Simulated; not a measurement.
Rows from a G0W0 calculation on Zr2CO2 (MXene monolayer) (G0W0 on PBE, plane waves, PAW; PAW set soft_1; 9×9×1 mesh, 834 empty bands, screening to 112.5 eV, PAW set soft_1 files), in eV. Spin-orbit coupling is left out.

```tsv
row	k	band	start	Σx	Σc at the solution	Vxc
A	Γ	c1	-3.496	-11.090	-4.834	-16.674
B	(0.000, 0.444, 0.000)	c2	-2.154	-10.928	-5.427	-17.148
C	(0.000, 0.444, 0.000)	v2	-6.680	-19.697	2.498	-16.769
D	(0.000, 0.444, 0.000)	c1	-4.340	-12.401	-3.548	-16.599
E	(0.000, 0.444, 0.000)	v1	-6.368	-18.555	1.830	-16.343
F	Γ	v1	-5.327	-18.530	1.435	-16.802
```

Question: Give the quasiparticle energies and the shift of each level.

The quasiparticle equation reads E = start + Σx + Σc(E) − Vxc.

```tsv
row	E (eV)	shift (eV)
A	-2.745	+0.751
B	-1.361	+0.793
C	-7.109	−0.430
D	-3.690	+0.650
E	-6.750	−0.381
F	-5.621	−0.294
```

Limits: not at the basis limit; coarse mesh for a sheet; no spin-orbit coupling.

Measured cost of this study's runs, whether or not they are used above (Zr2CO2, 5 atoms), all on 1 × NVIDIA H100 80GB HBM3 (shared by up to 6 runs) with 3 threads of AMD EPYC 7R13 (Zen 3), shared host:

| run | level | k-mesh | cutoff | empty bands | screening cutoff | frequencies | runs | wall time |
| --- | --- | --- | --- | --- | --- | --- | --- | --- |
| cell relaxation | PBE | 9×9×1 | 420 eV | – | – | – | 1 | 19 s |
| SCF and bands | PBE | 6×6×1 | 420 eV | – | – | – | 1 | 5.4 s |
| G0W0 | PBE | 3×3×1 to 12×12×1 | 420 eV | 74 to 834 | 22.5 eV to 112.5 eV | contour deformation; plasmon pole | 9 | 5.8 s to 3 min each |
| SCF and bands | HSE06 | 6×6×1 | 420 eV | – | – | – | 1 | 32 s |
| SCF and bands | PBE, spin-orbit | 9×9×1 | 420 eV | – | – | – | 1 | 14 s |
| SCF and bands | r2SCAN | 9×9×1 | 500 eV | – | – | – | 1 | 9.6 s |
| G0W0 | HSE06 | 9×9×1 | 420 eV | 211 | 45 eV | contour deformation | 1 | 2 min |
| G0W0 (altered settings) | PBE | 6×6×1 | 420 eV | 133 | 45 eV | contour deformation | 1 | 14 s |
| SCF and optical response | PBE | 18×18×1 | 420 eV | – | – | – | 1 | 63 s |
| SCF and bands | PBE0 | 6×6×1 | 420 eV | – | – | – | 1 | 41 s |

[Paths, hosts, dates, memory and timing lines, banners, echoed tables and standing remarks are left out of the program output.]

[Logs are printed without paths, hosts, clocks, repeated set-up lines and the standing remarks that a program may print on its own settings, such as how far it seeks lower states.]

[Runs of the session that timed out or met a known fault of the program may be left out.]

[Cells called generated may have been cut or substituted from an entry of the Crystallography Open Database or the Materials Project.]

[Hosts, paths, dates, database ids (printed as entryN), source tags and the programs' standing remarks are cut or masked in the printed files.]
